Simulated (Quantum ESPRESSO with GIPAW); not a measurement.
# C2H3: NMR parameters from first principles

Wanted: NMR shieldings for each site of C2H3.

Program: Quantum ESPRESSO with GIPAW 8.0dev (patched build). Level of theory: DFT, PBEsol, plane-wave PAW (pslibrary 1.0.0 recipes), scalar-relativistic, GIPAW; a patched development version of the program. Results are calculated unless marked as measured.

## (1) Starting point

It takes space group C2/m (No. 12, monoclinic). Conventional cell: a = 7.159 Å, b = 6.455 Å, c = 4.078 Å, α = 90.00°, β = 101.05°, γ = 90.00°. Nearest to C lie 3 H at 1.10 to 1.11 Å and 1 C at 1.45 Å. Nearest to C lie 2 C at 1.22 to 1.45 Å. H has 1 C at 1.11 Å nearest. Nearest to H lie 1 C at 1.10 Å. Farther neighbours are not listed.

The cell is an entry of the Crystallography Open Database; it need not be the form that is stable at ambient conditions.

This structure had its atoms relaxed beforehand (DFT, PBEsol, plane-wave PAW (pslibrary 1.0.0 recipes), Quantum ESPRESSO with GIPAW), starting from the database entry, since shieldings follow bond lengths closely.

## (2) Self-consistent run

GIPAW is a response on top of the ground state, so the wavefunctions come first. Their errors pass straight into the induced current, hence the tight threshold. No empty states are asked for: the response is solved without them. The mesh has a spacing of 0.45 Å⁻¹ at most. The PAW files were made with ld1.x from the pslibrary 1.0.0 recipes, with GIPAW reconstruction switched on.

File run_scf.py:

```python
from ase import Atoms
from ase.calculators.espresso import Espresso, EspressoProfile

atoms = Atoms(
    ['C', 'C', 'C', 'C', 'H', 'H', 'H', 'H', 'H', 'H'],
    cell=[
        [3.57944500, -3.22764500, 0.00000000],
        [3.57944500, 3.22764500, 0.00000000],
        [-0.78189113, 0.00000000, 4.00252400],
    ],
    scaled_positions=[
        [0.72837381, 0.72837381, 0.72022407],
        [0.27162619, 0.27162619, 0.27977593],
        [0.91989274, 0.91989274, 0.91641983],
        [0.08010726, 0.08010726, 0.08358017],
        [0.49041175, 0.21356668, 0.22686426],
        [0.78643332, 0.50958825, 0.77313574],
        [0.50958825, 0.78643332, 0.77313574],
        [0.21356668, 0.49041175, 0.22686426],
        [0.73092314, 0.73092314, 0.45044132],
        [0.26907686, 0.26907686, 0.54955868],
    ],
    pbc=True,
)
atoms.calc = Espresso(
    profile=EspressoProfile(command='mpirun -np 4 pw.x -nk 4', pseudo_dir='./'),
    pseudopotentials={
        'C': 'C.pbesol-n-kjpaw_psl.1.0.0-gipaw.UPF',
        'H': 'H.pbesol-kjpaw_psl.1.0.0-gipaw.UPF',
    },
    input_data={
        'control': {'calculation': 'scf', 'prefix': 'x', 'outdir': './tmp/'},
        'system': {'ecutwfc': 55, 'ecutrho': 330, 'nbnd': 11},
        'electrons': {'conv_thr': 1.0e-10, 'mixing_beta': 0.7, 'electron_maxstep': 100},
    },
    kpts=(3, 3, 4),
    koffset=(0, 0, 0),
)
print('energy', atoms.get_potential_energy(), 'eV')
```

ASE writes espresso.pwi from it and starts pw.x, whose log goes to espresso.pwo.

File espresso.pwi:

```
&CONTROL
   calculation      = 'scf'
   outdir           = './tmp/'
   prefix           = 'x'
   pseudo_dir       = './'
/
&SYSTEM
   nbnd             = 11
   ecutwfc          = 55
   ecutrho          = 330
   ntyp             = 2
   nat              = 10
   ibrav            = 0
/
&ELECTRONS
   electron_maxstep = 100
   conv_thr         = 1e-10
   mixing_beta      = 0.7
/
&IONS
/
&CELL
/
&FCP
/
&RISM
/
ATOMIC_SPECIES
C 12.011 C.pbesol-n-kjpaw_psl.1.0.0-gipaw.UPF
H 1.008 H.pbesol-kjpaw_psl.1.0.0-gipaw.UPF

K_POINTS automatic
3 3 4  0 0 0

CELL_PARAMETERS angstrom
3.57944500000000 -3.22764500000000 0.00000000000000
3.57944500000000 3.22764500000000 0.00000000000000
-0.78189113000000 0.00000000000000 4.00252400000000

ATOMIC_POSITIONS angstrom
C 4.6512111727 0.0000000000 2.8827141256  
C 1.7257876973 0.0000000000 1.1198098744  
C 5.8688704010 -0.0000000000 3.6679923637  
C 0.5081284690 -0.0000000000 0.3345316363  
H 2.3424689188 -0.8935576060 0.9080296454  
H 4.0345299512 -0.8935576060 3.0944943546  
H 4.0345299512 0.8935576060 3.0944943546  
H 2.3424689188 0.8935576060 0.9080296454  
H 4.8804022850 0.0000000000 1.8029021939  
H 1.4965965850 -0.0000000000 2.1996218061
```

Launch:

```sh
$ python run_scf.py
```

What it wrote:

```text
Warning: card &CELL ignored
Warning: card &FCP ignored
Warning: card &RISM ignored

     using ibrav=0 with symmetry is DISCOURAGED, use correct ibrav instead

     bravais-lattice index     =            0
     lattice parameter (alat)  =       9.1080  a.u.
     unit-cell volume          =     624.1112 (a.u.)^3
     number of atoms/cell      =           10
     number of atomic types    =            2
     number of electrons       =        22.00
     number of Kohn-Sham states=           11
     kinetic-energy cutoff     =      55.0000  Ry
     charge density cutoff     =     330.0000  Ry
     scf convergence threshold =      1.0E-10
     mixing beta               =       0.7000
     number of iterations used =            8  plain     mixing
     Exchange-correlation= SLA-PW-PSX-PSC
                           (   1   4  10   8   0   0   0)
[...]
C                 4.00    12.01100     C ( 1.00)
     H                 1.00     1.00800     H ( 1.00)

      4 Sym. Ops., with inversion, found
[...]
number of k points=    14
[...]
Dense  grid:    63179 G-vectors     FFT dimensions: (  54,  54,  45)

     Smooth grid:    34393 G-vectors     FFT dimensions: (  45,  45,  40)

     Check: negative core charge=   -0.000008

     Initial potential from superposition of free atoms

     starting charge      21.9998, renormalised to      22.0000
     Starting wfcs are   22 randomized atomic wfcs

     Self-consistent Calculation

     iteration #  1     ecut=    55.00 Ry     beta= 0.70
     Davidson diagonalization with overlap
     ethr =  1.00E-02,  avg # of iterations =  2.0

     total energy              =     -79.04699668 Ry
     estimated scf accuracy    <       1.09891949 Ry

     iteration #  2     ecut=    55.00 Ry     beta= 0.70
     Davidson diagonalization with overlap
     ethr =  5.00E-03,  avg # of iterations =  2.0

     total energy              =     -79.29129861 Ry
     estimated scf accuracy    <       0.12859681 Ry

     iteration #  3     ecut=    55.00 Ry     beta= 0.70
     Davidson diagonalization with overlap
     ethr =  5.85E-04,  avg # of iterations =  2.0

     total energy              =     -79.30550557 Ry
     estimated scf accuracy    <       0.00641335 Ry

[...]
total energy              =     -79.30773233 Ry
[...]
iteration # 13     ecut=    55.00 Ry     beta= 0.70
     Davidson diagonalization with overlap
     ethr =  4.34E-12,  avg # of iterations =  2.6

     total energy              =     -79.30773233 Ry
     estimated scf accuracy    <          3.5E-10 Ry

     iteration # 14     ecut=    55.00 Ry     beta= 0.70
     Davidson diagonalization with overlap
     ethr =  1.61E-12,  avg # of iterations =  2.0

     End of self-consistent calculation
     [one-electron energies left out]

!    total energy              =     -79.30773233 Ry
     total all-electron energy =      -310.424262 Ry
     estimated scf accuracy    <          2.9E-11 Ry

     The total energy is the sum of the following terms:
     one-electron contribution =     -29.58617005 Ry
     hartree contribution      =      21.58180581 Ry
     xc contribution           =     -22.29259683 Ry
     ewald contribution        =     -25.44818559 Ry
     one-center paw contrib.   =     -23.56258567 Ry

     convergence has been achieved in  14 iterations
[...]
JOB DONE.
```

It took 8.3 s on 4 MPI ranks of Arm Neoverse V2, shared host; peak memory 0.35 GiB; 32 s of CPU time.

It converged in 14 cycles to an estimated accuracy of 3e-11 Ry, on 14 irreducible k-points.

(Part 1 of 2 ends here.)

[Banner, clock, file and message-heading lines were taken out of the pw.x and gipaw.x logs.]

[Logs are printed without paths, hosts, clocks, repeated set-up lines and the standing remarks that a program may print on its own settings, such as how far it seeks lower states.]

[Hosts, paths, dates, database ids (printed as entryN), source tags and the programs' standing remarks are cut or masked in the printed files.]

[Where no reference line passes its bar on scatter, no shift is given, so a measured shift of this compound may stand uncompared.]
